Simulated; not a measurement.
# Simulated STM of Cr monolayer on Ni(100), started antiferromagnetic, part 4 of 5

Aim: Tersoff-Hamann images and vacuum spectra of Cr monolayer on Ni(100), started antiferromagnetic.

Plane-wave DFT, PBE, built-in PAW (the session's first sound run).

So far, work function, upper face (eV): step 2 (relaxing the slab, PBE) 4.91; step 3 (band densities for the images, PBE) 4.93; step 4 (another functional: hamiltonian.xc = "r2scan") 4.86.

## 5. Another functional: hamiltonian.xc = "lda"

This step: plane-wave DFT, LDA, built-in PAW; Tersoff-Hamann images, but for the change named below.

The geometry is kept and the functional is LDA; other changes against the main runs: but for the change named below files.

input.yaml reads:

```yaml
crystal:
  lattice:
    - [3.52, 0.0, 0.0]
    - [0.0, 3.52, 0.0]
    - [0.0, 0.0, 24.04]
  atoms:
    - { symbol: Ni, position: [0.0, 0.0, 0.353577371], spin: 0.7 }
    - { symbol: Ni, position: [0.5, 0.5, 0.353577371], spin: 0.7 }
    - { symbol: Ni, position: [0.0, 0.5, 0.4267886855], spin: 0.7 }
    - { symbol: Ni, position: [0.5, 0.0, 0.4267886855], spin: 0.7 }
    - { symbol: Ni, position: [0.0, 0.0, 0.499846833], spin: 0.7 }
    - { symbol: Ni, position: [0.5, 0.5, 0.5002163876], spin: 0.7 }
    - { symbol: Ni, position: [0.0, 0.5, 0.573732524], spin: 0.7 }
    - { symbol: Ni, position: [0.5, 0.0, 0.573732524], spin: 0.7 }
    - { symbol: Cr, position: [0.0, 0.0, 0.6508383904], spin: 3.0 }
    - { symbol: Cr, position: [0.5, 0.5, 0.6510813082], spin: -3.0 }
magnetization:
  spin_polarized: true
kpoints:
  mp_grid: { grid: [18, 18, 1] }
hamiltonian:
  xc: lda
scf:
  occupations: { method: fermi_dirac, width: 0.05 }
  convergence: { dr2_threshold: 1.0e-09 }
  n_extra_bands: 22
efield:
  axis: 3
  dipole_correction: true
  ramp_position: 0.97
  ramp_width: 0.06
output:
  band_densities: [{ e_range: [-0.7, 0] }, { e_range: [0, 0.7] }]
  write_potential: true
  write_density: true
  volumetric_format: npy
```

On the command line:

```
$ dft run input.yaml --threads 4 --pin off --max-ram 12288MiB --backend cpu --events-out ev --progress --plain --runs-dir out
```

Numbers of over 12 decimals in the logs are rounded to 6 here.

What it wrote:

```text
[...]
Crystal: 10 atoms, lattice volume = 297.865 Å³
Basis set: ecut = 420 eV, 5829 PW (Γ)
Bands: 108, of which v1, the nominal top of the filled ones, is band 86 counted from 1 (85 counted from 0)
Symmetry: 8 space group operations
k-points: 55 of 324
[...]
Starting moments: Σ|m| = 11.6 μB on 10 of 10 sites
[...]
SCF iter   1: F=—  HF=-52821.618632 eV  |F-HF|=—  |Δ(HF+E_count)|=         —  Δρ=4.18e-2 (↑3.57e-2 ↓4.18e-2)  dr2=4.16e1  dr2_m=7.25e-1  M=5.506 μB ∫|m|=10.035 μB  β_m=1.00  ethr=3.10e-3  p=0.000 e·Å  D=1.34e-6 V/Å  ΔV_dip=-0.00 eV  dr2_dipole=5.50e0  V_vac-E_F(+/−)=7.23/7.23 eV  ⟨swp⟩=8.2  Hψ=56226  notcnv=0  defer=473
[...]
SCF iter  26: F=-52827.266120 eV  HF=-52827.266120 eV  |F-HF|=5.24e-10  |Δ(HF+E_count)|=  2.18e-11  Δρ=6.88e-8 (↑2.24e-8 ↓6.88e-8)  dr2=4.61e-11  dr2_m=2.17e-12  M=4.643 μB ∫|m|=9.869 μB  ethr=1.00e-12  p=0.002 e·Å  D=1.13e-3 V/Å  ΔV_dip=-0.03 eV  dr2_dipole=9.96e-14  V_vac-E_F(+/−)=5.24/5.27 eV  ⟨swp⟩=1.5  Hψ=24979  notcnv=0
SCF 1 converged in 26 iterations: F = -52827.266120 eV  dr2 = 4.61e-11
[...]
SCF converged after 26 iterations
an eigenvalue changed by more than its tolerance at an iteration that met the thresholds in force, so the SCF went on 3 times, its first undamped step at iteration 20: the last check found none over its tolerance
Magnetization: 4.6432 μB (88.3216 up, 83.6784 down)
Absolute magnetization: 9.8728 μB (∫|ρ↑−ρ↓|, with the PAW one-centre terms)
[...]
Per-site moments (μB) at R_I (Å): [(0.778818, 1.026719), (0.732362, 1.026719), (0.685213, 1.025646), (0.685213, 1.025646), (0.570377, 1.025646), (0.591639, 1.026726), (0.358898, 1.026719), (0.358898, 1.026719), (2.252338, 1.026722), (-2.185321, 1.026722)]
Free energy (F): -52827.266120 eV
[...]
Internal energy: -52827.127505 eV  (E = F + TS)
E sigma→0 (E₀):  -52827.196812 eV
Entropy (-TS):   -0.138615 eV (-13.862 meV/atom)
Fermi energy:    3.447017 eV
Dipole field:    D = 0.001133 V/Å  (p = 0.001864 e·Å, saw-weighted, corrected)
Work function:   Φ+ = 5.2382 eV   Φ− = 5.2655 eV
[...]
--- Band table (eV; the first three rows and the last of 110) ---
  k-point 0 ↑: bands = [... 82 lower, 2.9943, 3.0431, 3.1253, 3.2515, 3.2515, 3.2678, 3.2856, 3.7440, ... 18 higher]
  k-point 1 ↑: bands = [... 82 lower, 2.9867, 2.9972, 3.0830, 3.1995, 3.2102, 3.2528, 3.3211, 3.7872, ... 18 higher]
  k-point 2 ↑: bands = [... 82 lower, 2.9430, 2.9891, 3.0061, 3.1232, 3.1243, 3.1806, 3.3639, 3.8670, ... 18 higher]
  k-point 54 ↓: bands = [... 82 lower, 3.5904, 3.5904, 3.6721, 3.7046, 3.8946, 3.8946, 3.9024, 4.7692, ... 18 higher]
--- Band densities, each state counted as filled ---
  window                                       electrons  max residual (eV)  cut levels
  e_range: [-0.7, 0]                 7.046296 + 9.506173             4.1e-6           0
  e_range: [0, 0.7]                  1.808642 + 5.675926             4.9e-4           0
```

Elapsed: 6.7 min, on 4 threads of Arm Neoverse V1, shared host; peak memory 3.5 GiB; 26 min of CPU time.

This step gave:

| Quantity | Value |
| --- | --- |
| energy at zero smearing | -52827.1968 eV |
| total moment | 4.643 μB |
| work function, upper face | 5.238 eV |
| work function, lower face | 5.265 eV |
| dipole along the normal | 0.001864 e·Å |
| decay constant at -0.7 V | 1.223 Å⁻¹ |
| decay constant at +0.7 V | 1.166 Å⁻¹ |
| step between the vacuum levels | -0.02723 eV |

Tip height over the top atom over a1 and a2. Constant current at the density 9.020e-04 e/Å^3, sample bias -0.7 V.

Ten even steps from '_' (2.992 Å) to '@' (3.011 Å):
```
@@@@%%##**++==--::..__________..::--==++**##%%@@
%%%%%%##**++==--::....______....::--==++**##%%%%
%%####****++==--::::..........::::--==++****####
##******++====--::::::......::::::--====++******
++++++++======------::::::::::------======++++++
============--------------------------==========
--------------======================------------
::::::::::----====++++++++++++++====----::::::::
......::::----==++++**********++++==----::::....
____....::::--==++****######****++==--::::....__
______....::--==++**##########**++==--::....____
______....::--==++**####%%####**++==--::....____
______....::--==++**##########**++==--::....____
____....::::--==++****######****++==--::::....__
......::::----==++++**********++++==----::::....
::::::::::----====++++++++++++++====----::::::::
--------------======================------------
============--------------------------==========
++++++++======------::::::::::------======++++++
##******++====--::::::......::::::--====++******
%%####****++==--::::..........::::--==++****####
%%%%%%##**++==--::....______....::--==++**##%%%%
@@@@%%##**++==--::..__________..::--==++**##%%@@
@@@@%%%%##++==--::..__________..::--==++##%%%%@@
```
Columns: a1 from 0 to 0.958; rows upwards: a2 from 0 to 0.958.

Tip height over the top atom over a1 and a2. Constant current at the density 8.963e-04 e/Å^3, sample bias -0.7 V, tip polarisation 0.4 along the up spin.

Ten even steps from '0' (2.968 Å) to '9' (3.047 Å):
```
999887654332223345678899
999877654332223345677899
888876544322222344567888
887766543322222334566778
777665433221112233456677
666554332211111223345566
555443322111111122334455
444433221100000112233444
333332211000000011223333
333222110000000001122233
222221110000000001112222
222221110000000001112222
222221110000000001112222
333222110000000001122233
333332211000000011223333
444433221100000112233444
555443322111111122334455
666554332211111223345566
777665433221112233456677
887766543322222334566778
888876544322222344567888
999877654332223345677899
999887654332223345678899
999887654332223345678899
```
Columns: a1 from 0 to 0.958; rows upwards: a2 from 0 to 0.958.

Tip height over the top atom over a1 and a2. Constant current at the density 5.004e-04 e/Å^3, sample bias +0.7 V.

Ten even steps from '0' (2.969 Å) to '9' (3.030 Å):
```
999886543100000134568899
999876543210001234567899
888876543221112234567888
887776554322222345567778
666666554433333445566666
555555555444444455555555
444455555555555555555444
333344555566666555544333
112234455666666655443221
001223456667776665432210
000123456677777665432100
000123456677777665432100
000123456677777665432100
001223456667776665432210
112234455666666655443221
333344555566666555544333
444455555555555555555444
555555555444444455555555
666666554433333445566666
887776554322222345567778
888876543221112234567888
999876543210001234567899
999886543100000134568899
999886543100000134568899
```
Columns: a1 from 0 to 0.958; rows upwards: a2 from 0 to 0.958.

Tip height over the top atom over a1 and a2. Constant current at the density 5.097e-04 e/Å^3, sample bias +0.7 V, tip polarisation 0.4 along the up spin.

Ten even steps from '_' (2.93 Å) to '@' (3.10 Å):
```
@@@@@@@@%%##**++==----::::::----==++**##%%@@@@@@
@@@@@@%%%%##**++==--::::::::::--==++**##%%%%@@@@
@@@@%%%%####**++==--::::::::::--==++**####%%%%@@
%%%%%%####**++====--::::::::::--====++**####%%%%
########**++++==--::::......::::--==++++**######
********++++==----::..........::----==++++******
++++++++====----::::..........::::----====++++++
==========----::::....______....::::----========
----------::::::....__________....::::::--------
----::::::::......______________......::::::::--
::::::::::......__________________......::::::::
::::::::::......__________________......::::::::
::::::::::......__________________......::::::::
----::::::::......______________......::::::::--
----------::::::....__________....::::::--------
==========----::::....______....::::----========
++++++++====----::::..........::::----====++++++
********++++==----::..........::----==++++******
########**++++==--::::......::::--==++++**######
%%%%%%####**++====--::::::::::--====++**####%%%%
@@@@%%%%####**++==--::::::::::--==++**####%%%%@@
@@@@@@%%%%##**++==--::::::::::--==++**##%%%%@@@@
@@@@@@@@%%##**++==----::::::----==++**##%%@@@@@@
@@@@@@@@%%##**++==----::::::----==++**##%%@@@@@@
```
Columns: a1 from 0 to 0.958; rows upwards: a2 from 0 to 0.958.

Site moment by atom:

| atom | site moment (μB) |
| --- | --- |
| Ni1 | 0.78 |
| Ni2 | 0.73 |
| Ni3 | 0.69 |
| Ni4 | 0.69 |
| Ni5 | 0.57 |
| Ni6 | 0.59 |
| Ni7 | 0.36 |
| Ni8 | 0.36 |
| Cr9 | 2.25 |
| Cr10 | -2.19 |

The work function comes to 5.24 eV, +0.31 eV from the first level.

## 6. A changed input

This step: plane-wave DFT, PBE, built-in PAW; Tersoff-Hamann images.

A run with a changed input: it repeats the earlier run that gave the images with kpoints.mp_grid.grid from [18, 18, 1] to [4, 4, 1]; its output block differs too.

Changes to input.yaml since step 5:

```diff
@@ -19,5 +19,5 @@
 kpoints:
-  mp_grid: { grid: [18, 18, 1] }
+  mp_grid: { grid: [4, 4, 1] }
 hamiltonian:
-  xc: lda
+  xc: pbe
 scf:
```

What it wrote:

```text
[...]
Crystal: 10 atoms, lattice volume = 297.865 Å³
Basis set: ecut = 420 eV, 5829 PW (Γ)
Bands: 108, of which v1, the nominal top of the filled ones, is band 86 counted from 1 (85 counted from 0)
Symmetry: 8 space group operations
k-points: 6 of 16
[...]
Starting moments: Σ|m| = 11.6 μB on 10 of 10 sites
[...]
SCF iter   1: F=—  HF=-53462.541888 eV  |F-HF|=—  |Δ(HF+E_count)|=         —  Δρ=3.68e-2 (↑3.41e-2 ↓3.68e-2)  dr2=4.15e1  dr2_m=5.86e-1  M=5.341 μB ∫|m|=10.176 μB  β_m=1.00  ethr=3.10e-3  p=0.000 e·Å  D=1.34e-6 V/Å  ΔV_dip=-0.00 eV  dr2_dipole=5.84e0  V_vac-E_F(+/−)=6.92/6.92 eV  ⟨swp⟩=8.1  Hψ=6089  notcnv=0  defer=48
[...]
SCF iter  21: F=-53469.105411 eV  HF=-53469.105411 eV  |F-HF|=9.68e-10  |Δ(HF+E_count)|=  1.16e-10  Δρ=2.07e-7 (↑8.00e-8 ↓2.07e-7)  dr2=5.63e-10  dr2_m=1.97e-11  M=4.937 μB ∫|m|=10.954 μB  ethr=1.00e-12  p=-0.003 e·Å  D=-2.00e-3 V/Å  ΔV_dip=0.05 eV  dr2_dipole=1.68e-10  V_vac-E_F(+/−)=4.88/4.83 eV  ⟨swp⟩=11.6  Hψ=4897  notcnv=0
SCF 1 converged in 21 iterations: F = -53469.105411 eV  dr2 = 5.63e-10
[...]
SCF converged after 21 iterations
Magnetization: 4.9366 μB (88.4683 up, 83.5317 down)
Absolute magnetization: 10.9584 μB (∫|ρ↑−ρ↓|, with the PAW one-centre terms)
[...]
Per-site moments (μB) at R_I (Å): [(0.823299, 1.026719), (0.753837, 1.026719), (0.732082, 1.025646), (0.732082, 1.025646), (0.655326, 1.025646), (0.636209, 1.026726), (0.388421, 1.026719), (0.388421, 1.026719), (2.530206, 1.026722), (-2.444526, 1.026722)]
Free energy (F): -53469.105411 eV
[...]
Internal energy: -53468.978307 eV  (E = F + TS)
E sigma→0 (E₀):  -53469.041859 eV
Entropy (-TS):   -0.127104 eV (-12.710 meV/atom)
Fermi energy:    3.877301 eV
Dipole field:    D = -0.001989 V/Å  (p = -0.003275 e·Å, saw-weighted, corrected)
Work function:   Φ+ = 4.8820 eV   Φ− = 4.8342 eV
[...]
--- Band table (eV; the first three rows and the last of 12) ---
  k-point 0 ↑: bands = [... 82 lower, 3.3242, 3.3783, 3.4139, 3.6175, 3.6175, 3.6274, 3.6346, 4.0946, ... 18 higher]
  k-point 1 ↑: bands = [... 82 lower, 3.1507, 3.1899, 3.2246, 3.2881, 3.3788, 3.5596, 3.8017, 4.3991, ... 18 higher]
  k-point 2 ↑: bands = [... 82 lower, 2.9927, 3.0991, 3.1775, 3.2115, 3.4274, 3.4730, 3.8336, 4.1348, ... 18 higher]
  k-point 5 ↓: bands = [... 82 lower, 4.0280, 4.0280, 4.0570, 4.1171, 4.1932, 4.1932, 4.3298, 5.1488, ... 18 higher]
--- Band densities, each state counted as filled ---
  window                                       electrons  max residual (eV)  cut levels
  e_range: [-0.7, 0]                 6.000000 + 8.187500             2.2e-6           0
  e_range: [0, 0.7]                  1.500000 + 6.125000             1.7e-4           0
```

Run time: 28 s. Hardware: 4 threads; peak memory 1.1 GiB; 1.7 min of CPU time.

| quantity | this run | earlier run | difference |
| --- | --- | --- | --- |
| work function, upper face (eV) | 4.882 | 4.931 | -0.049 |
| work function, lower face (eV) | 4.834 | 4.907 | -0.073 |
| dipole along the normal (e·Å) | -0.003275 | -0.001577 | -0.0017 |
| total moment (μB) | 4.937 | 4.912 | 0.025 |
| decay constant at -0.7 V (Å⁻¹) | 1.195 | 1.187 | 0.0077 |
| corrugation at -0.7 V, setpoint from 3 Å (Å) | 0.03885 | 0.02088 | 0.018 |
| corrugation at -0.7 V, setpoint from 3 Å, polarised tip (Å) | 0.1346 | 0.1066 | 0.028 |
| decay constant at +0.7 V (Å⁻¹) | 1.123 | 1.115 | 0.0086 |
| corrugation at +0.7 V, setpoint from 3 Å (Å) | 0.05246 | 0.04228 | 0.010 |

What moves beyond 0.01 in its unit (for the dipole 0.5 % and 5e-5 e·Å, for corrugations under 0.1 Å a tenth of their size): dipole along the normal (-0.0017 e·Å), work function, lower face (-0.0733 eV), corrugation at -0.7 V, setpoint from 3 Å (+0.018 Å), work function, upper face (-0.0485 eV) and corrugation at -0.7 V, setpoint from 3 Å, polarised tip (+0.0279 Å), among others.

The change shows in the results, which are not taken further.

(Part 4 of 5 ends here.)

[Logs are printed without paths, hosts, clocks, repeated set-up lines and the standing remarks that a program may print on its own settings, such as how far it seeks lower states.]

[Hosts, paths, dates, database ids (printed as entryN), source tags and the programs' standing remarks are cut or masked in the printed files.]
